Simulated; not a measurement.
# A defect in a wire: armchair GaN nanoribbon (N = 3, H edges), divacancy of Ga and N, part 2 of 2

Aim: how much does this defect scatter, and at which energies?

DFT PBE, plane waves, PAW; relaxation of a wire's period (the session's first sound run).

So far. Step 3 (The wire at its relaxed period): At the computed energy nearest the Fermi level there are 0 channels a spin; the gap is 3.63 eV. Step 4 (Relaxation of the scattering region): The largest force component on a free atom ends at 0.020 eV/Å, under the limit of 0.07.  2 atoms of the wire itself, hydrogen apart, moved by over 0.45 Å, up to 0.83 Å.

## (5) Transmission between the leads

This step: DFT PBE, plane waves, PAW; transmission of a junction in a wire.

The cell is now read as a scatterer between two semi-infinite leads, named by two sites one period apart. The scattering states in its self-consistent potential are matched to the leads' states at each energy. One point across is taken, as for a wire in vacuum.

input.yaml reads:

```yaml
crystal:
  lattice:
    - [12.854, 0.0, 0.0]
    - [0.0, 7.0, 0.0]
    - [0.0, 0.0, 39.1623001656]
  atoms:
    - { symbol: Ga, position: [0.3738128368, 0.5, 0.000160311] }
    - { symbol: Ga, position: [0.6262129708, 0.5, 0.000160311] }
    - { symbol: "N", position: [0.3804410428, 0.5, 0.046929019] }
    - { symbol: "N", position: [0.6195847648, 0.5, 0.046929019] }
    - { symbol: H, position: [0.3115050403, 0.5, 0.059731773] }
    - { symbol: H, position: [0.6885207673, 0.5, 0.059731773] }
    - { symbol: Ga, position: [0.5000129038, 0.5, 0.07281879] }
    - { symbol: "N", position: [0.5000129038, 0.5, 0.120095604] }
    - { symbol: H, position: [0.2683422063, 0.5, 0.123491327] }
    - { symbol: H, position: [0.7316836013, 0.5, 0.123491327] }
    - { symbol: Ga, position: [0.3738128368, 0.5, 0.143017454] }
    - { symbol: Ga, position: [0.6262129708, 0.5, 0.143017454] }
    - { symbol: "N", position: [0.3804410428, 0.5, 0.189786161] }
    - { symbol: "N", position: [0.6195847648, 0.5, 0.189786161] }
    - { symbol: H, position: [0.3115050403, 0.5, 0.202588916] }
    - { symbol: H, position: [0.6885207673, 0.5, 0.202588916] }
    - { symbol: Ga, position: [0.5000129038, 0.5, 0.215675933] }
    - { symbol: "N", position: [0.5000129038, 0.5, 0.262952747] }
    - { symbol: H, position: [0.2683422063, 0.5, 0.26634847] }
    - { symbol: H, position: [0.7316836013, 0.5, 0.26634847] }
    - { symbol: Ga, position: [0.3737718317, 0.5, 0.2858068695] }
    - { symbol: Ga, position: [0.6262539759, 0.5, 0.2858068695] }
    - { symbol: "N", position: [0.380256391, 0.5, 0.3325178551] }
    - { symbol: "N", position: [0.6197694166, 0.5, 0.3325178551] }
    - { symbol: H, position: [0.3112173176, 0.5, 0.3452904799] }
    - { symbol: H, position: [0.68880849, 0.5, 0.3452904799] }
    - { symbol: Ga, position: [0.5000129038, 0.5, 0.3583387616] }
    - { symbol: "N", position: [0.5000129038, 0.5, 0.4051203013] }
    - { symbol: H, position: [0.2662130814, 0.5, 0.4252968486] }
    - { symbol: H, position: [0.7338127261, 0.5, 0.4252968486] }
    - { symbol: Ga, position: [0.3833247605, 0.5, 0.4330151543] }
    - { symbol: Ga, position: [0.6167010471, 0.5, 0.4330151543] }
    - { symbol: "N", position: [0.4448781315, 0.5, 0.4752526488] }
    - { symbol: "N", position: [0.5551476761, 0.5, 0.4752526488] }
    - { symbol: H, position: [0.4125949221, 0.5, 0.4989377887] }
    - { symbol: H, position: [0.5874308855, 0.5, 0.4989377887] }
    - { symbol: H, position: [0.3082013286, 0.5, 0.5460636057] }
    - { symbol: H, position: [0.691824479, 0.5, 0.5460636057] }
    - { symbol: Ga, position: [0.4042288383, 0.5, 0.5708055803] }
    - { symbol: Ga, position: [0.5957969693, 0.5, 0.5708055803] }
    - { symbol: "N", position: [0.3822699882, 0.5, 0.6173336262] }
    - { symbol: "N", position: [0.6177558194, 0.5, 0.6173336262] }
    - { symbol: H, position: [0.3101141755, 0.5, 0.6280801795] }
    - { symbol: H, position: [0.689911632, 0.5, 0.6280801795] }
    - { symbol: Ga, position: [0.5000129038, 0.5, 0.644625293] }
    - { symbol: "N", position: [0.5000129038, 0.5, 0.6916602455] }
    - { symbol: H, position: [0.2685448435, 0.5, 0.694785994] }
    - { symbol: H, position: [0.7314809641, 0.5, 0.694785994] }
    - { symbol: Ga, position: [0.3738128368, 0.5, 0.714446026] }
    - { symbol: Ga, position: [0.6262129708, 0.5, 0.714446026] }
    - { symbol: "N", position: [0.3804410428, 0.5, 0.761214733] }
    - { symbol: "N", position: [0.6195847648, 0.5, 0.761214733] }
    - { symbol: H, position: [0.3115050403, 0.5, 0.774017487] }
    - { symbol: H, position: [0.6885207673, 0.5, 0.774017487] }
    - { symbol: Ga, position: [0.5000129038, 0.5, 0.787104504] }
    - { symbol: "N", position: [0.5000129038, 0.5, 0.834381318] }
    - { symbol: H, position: [0.2683422063, 0.5, 0.837777041] }
    - { symbol: H, position: [0.7316836013, 0.5, 0.837777041] }
    - { symbol: Ga, position: [0.3738128368, 0.5, 0.857303169] }
    - { symbol: Ga, position: [0.6262129708, 0.5, 0.857303169] }
    - { symbol: "N", position: [0.3804410428, 0.5, 0.904071876] }
    - { symbol: "N", position: [0.6195847648, 0.5, 0.904071876] }
    - { symbol: H, position: [0.3115050403, 0.5, 0.91687463] }
    - { symbol: H, position: [0.6885207673, 0.5, 0.91687463] }
    - { symbol: Ga, position: [0.5000129038, 0.5, 0.929961647] }
    - { symbol: "N", position: [0.5000129038, 0.5, 0.977238461] }
    - { symbol: H, position: [0.2683422063, 0.5, 0.980634184] }
    - { symbol: H, position: [0.7316836013, 0.5, 0.980634184] }
kpoints:
  mp_grid: { grid: [1, 1, 3] }
scf:
  occupations: { method: fermi_dirac, width: 0.05 }
hamiltonian:
  xc: pbe
output:
  transmission:
    e_range: [-1.5, 1.5]
    de: 0.05
    kmesh: [1, 1]
    reduced_basis: true
    leads: [[58, 0]]
  dos: { projected: true, e_range: [-4, 3] }
  write_potential: true
  write_density: true
  volumetric_format: npy
  elf: true
basis:
  ecutwfc: "340 eV"
```

Started as:

```console
$ dft run input.yaml --threads 4 --pin off --max-ram 16384MiB --backend cpu --events-out ev --progress --plain --runs-dir out
```

Wall time 4.1 min (4 threads of Arm Neoverse V1, shared host); peak memory 5.2 GiB; 12 min of CPU time.

Numbers from this step:

* transmission at the energy nearest the Fermi level, one spin: 0
* step of the lead's Hamiltonian: 43.3 meV
* slowest decay in the lead at the energy nearest the Fermi level: 0.3908 Å⁻¹

The transmission, one spin by energy, zero at the Fermi level:

```
energy (eV)  transmission, one spin
      -1.50                       0
      -1.40                       0
      -1.30                       0
      -1.20                       0
      -1.10                       0
      -1.00                       0
      -0.90                       0
      -0.80                       0
      -0.65                       0
      -0.55                       0
      -0.45                       0
      -0.35                       0
      -0.25                       0
      -0.15                       0
      -0.05                       0
       0.00                       0
       0.05                       0
       0.15                       0
       0.25                       0
       0.35                       0
       0.45                       0
       0.55                       0
       0.65                       0
       0.80                       0
       0.90                       0
       1.00                       0
       1.10                       0
       1.20                       0
       1.30                       0
       1.40                   0.189
       1.45                   0.265
       1.50                   0.252
```

The open channels of the lead, one spin by energy, zero at the Fermi level:

```
energy (eV)  open channels of the lead, one spin
      -1.50                                    0
      -1.40                                    0
      -1.30                                    0
      -1.20                                    0
      -1.10                                    0
      -1.00                                    0
      -0.90                                    0
      -0.80                                    0
      -0.65                                    0
      -0.55                                    0
      -0.45                                    0
      -0.35                                    0
      -0.25                                    0
      -0.15                                    0
      -0.05                                    0
       0.00                                    0
       0.05                                    0
       0.15                                    0
       0.25                                    0
       0.35                                    0
       0.45                                    0
       0.55                                    0
       0.65                                    0
       0.80                                    0
       0.90                                    0
       1.00                                    0
       1.10                                    0
       1.20                                    0
       1.30                                    0
       1.40                                    1
       1.50                                    1
```

Projected DOS an atom over height of the atomic layer and energy from the Fermi level.  broadened by a Gaussian of 0.15 eV, since few k-points sample the long cell.

Ten even steps from '0' (0.00 states/eV) to '9' (2.53 states/eV), each cell a mean:
```
100101001010000000000101001010010
000000000000000000000000000000000
000000000000000000010000000000000
000000000000000000070000000000000
000000000000000000030000000000000
000000000000000000000000000000000
000000000000000000000000000000000
000000000000000030000000000000000
000000000000000160000000000000000
000000000000000010000000000000000
000000000000000000000000000000000
000000000000000000000000000000000
000000000000000000000000000000000
000000000000000000000000000000000
000000100001001000000000000000000
040010500106003000000000200103001
190011900019004000034010900119001
030000300002004000163010600005000
010010100101014000010010000101000
130131301414026000001011200212013
240142401325027000012242402424014
130131302434029100224342301424023
```
Columns: height of the atomic layer (Å) from 0.00628 to 38.4 (not evenly spaced); rows upwards: energy from the Fermi level (eV) from -3.98 to 1.47.

Electrostatic potential energy in the ca plane at fractional y = 0.500, with atoms of Ga and N and H within 0.2 Å of it. With pseudopotentials it is smooth inside the atoms' cores, unlike the true potential.

Values in eV, 13 rows by 16 columns, each cell a mean:
```
  2   2   2   2   2   2   2   2   2   2   2   2   2   2   2   2
  2   2   2   2   2   2   2   2   2   2   2   2   2   2   2   2
  2   2   1   2   1   1   2   2   2   2   1   2   2   1   2   2
 -3   0 -12   1 -11 -11  -1  -5  -7   1 -19  -4   0 -12   0   1
-22 -24 -25   0  -5 -24 -16 -35  -9   1 -14 -24 -20 -31   0   0
-14 -13 -19  -9  -9 -18  -9 -21 -15  -5 -15 -16 -10 -21 -11  -5
 -1  -2 -22 -20 -33 -17   0  -9 -24 -18 -40  -3  -1 -18 -23 -28
-18 -20 -20  -5  -5 -21 -13 -29 -11  -2 -13 -20 -16 -24  -7  -2
-20 -17 -26   0  -4 -22 -13 -29 -11   1 -12 -22 -14 -31  -1   0
 -1   1  -6   1 -11  -9   0  -2  -3   1 -18  -1   1  -6   0   2
  2   2   2   2   2   2   2   2   2   2   2   2   2   2   2   2
  2   2   2   2   2   2   2   2   2   2   2   2   2   2   2   2
  2   2   2   2   2   2   2   2   2   2   2   2   2   2   2   2
```
Columns run along c (16.0 Å, from fractional 0.00 to 0.41 of the cell; values clipped at the 3rd and 97th percentile), rows up along a (12.9 Å). Atoms in or near the plane, at fractional coordinates: Ga at (0.00, 0.37), Ga at (0.00, 0.63), N at (0.05, 0.38), N at (0.05, 0.62), H at (0.06, 0.31), H at (0.06, 0.69), Ga at (0.07, 0.50), N at (0.12, 0.50), H at (0.12, 0.27), H at (0.12, 0.73), Ga at (0.14, 0.37), Ga at (0.14, 0.63), N at (0.19, 0.38), N at (0.19, 0.62) and more.

Valence density in the ca plane at fractional y = 0.500, with atoms of Ga and N and H within 0.2 Å of it. It is the smooth field of the valence electrons, not physical close to the nuclei.

Ten steps, logarithmic in the rise over the least value, from '0' (0 e/Å³) to '9' (27 e/Å³), each cell a mean:
```
00000000000000000000000000000000000000000000
00000000000000000000000000000000000000000000
00000000000000000000000000000000000000000000
00000000000000000000000000000000000000000000
00000000000000000000000000000000000000000000
00000000001221000000000001221000000000000121
00012100002332100011100001332100001110001332
11234310001234421234320001234421234420001123
23455310001259943455410000159953455420000148
33454310001248742455321001247842455421001137
21233343123332211123343112333211123343212333
10013797335553100012798334553100012698434553
11113686334542100012686324543100012587324553
32343321112233321234322112233321234322111233
33555310001259843455420000159953455421000148
22454310001248742345320000147842345420000137
01133200001232211123310001232211123320001233
00001000001331000000000001332100000100001232
00000000000110000000000000110000000000000111
00000000000000000000000000000000000000000000
00000000000000000000000000000000000000000000
00000000000000000000000000000000000000000000
00000000000000000000000000000000000000000000
00000000000000000000000000000000000000000000
```
Columns run along c (16.0 Å, from fractional 0.59 to 1.00 of the cell), rows up along a (12.9 Å). Atoms in or near the plane, at fractional coordinates: N at (0.62, 0.38), N at (0.62, 0.62), H at (0.63, 0.31), H at (0.63, 0.69), Ga at (0.64, 0.50), N at (0.69, 0.50), H at (0.69, 0.27), H at (0.69, 0.73), Ga at (0.71, 0.37), Ga at (0.71, 0.63), N at (0.76, 0.38), N at (0.76, 0.62), H at (0.77, 0.31), H at (0.77, 0.69) and more.

ELF in the ca plane at fractional y = 0.500, with atoms of Ga and N and H within 0.2 Å of it. It is the smooth field of the valence electrons, not physical close to the nuclei.

Ten even steps from '0' (0.00 × 1e-1) to '9' (9.98 × 1e-1), each cell a mean:
```
00000000000000000000000000000000000000000000
00000000000000000000000000000000000000000000
00000000014654100000000014654200000000013564
00000000179998510000000069999610000000049999
00000000399999720000000189999830000000079999
00135400399999720014520189999830013520079999
01389940289998521159971079998631148982069999
24689960058752223579982038753223569993027863
37646740012310015735751002310014744762002320
26646741112210025746742112320014755752112320
23565312256764212466322246764212466421246775
31112000376367300012000266357410012100157347
21232101366576310132101267577410123100257567
24677522235542124677532135542123677632124553
27625741002210015734751001210014743652001220
36668840024420024757862014420014767873003431
12589960179974322479982059975322369993049986
00269830299999620037850189999730037861069999
00023200399999720002200189999830001210079999
00000000389999710000000179999820000000069999
00000000158988300000000048998510000000037998
00000000002321000000000002332000000000001332
00000000000000000000000000000000000000000000
00000000000000000000000000000000000000000000
```
Columns run along c (16.0 Å, from fractional 0.59 to 1.00 of the cell), rows up along a (12.9 Å). Atoms in or near the plane, at fractional coordinates: N at (0.62, 0.38), N at (0.62, 0.62), H at (0.63, 0.31), H at (0.63, 0.69), Ga at (0.64, 0.50), N at (0.69, 0.50), H at (0.69, 0.27), H at (0.69, 0.73), Ga at (0.71, 0.37), Ga at (0.71, 0.63), N at (0.76, 0.38), N at (0.76, 0.62), H at (0.77, 0.31), H at (0.77, 0.69) and more.

The transmission at the computed energy nearest the Fermi level is 0, with 0 channels a spin open in the lead. The lead's Hamiltonian steps by 43.3 meV, which the program calls too much for a lead.

## (6) What came out

**Reading.** The undoped leads have a gap, so the conductance at their level is exponentially small; the transmission in the bands is what a gate or doping would reach. Transport is coherent and elastic here: the atoms are frozen, so scattering by vibrations plays no part. With divacancy of Ga and N several atoms of the wire itself moved far in the relaxation, so the changed stretch between the held leads may scatter as well as the defect. In 1 run the program finds the step of the lead's Hamiltonian too large, so longer leads may change the transmission. A cutoff under the files' recommended one was taken to save time; its effect on T(E) was not tested here.

[Logs are printed without paths, hosts, clocks, repeated set-up lines and the standing remarks that a program may print on its own settings, such as how far it seeks lower states.]

[Hosts, paths, dates, database ids (printed as entryN), source tags and the programs' standing remarks are cut or masked in the printed files.]
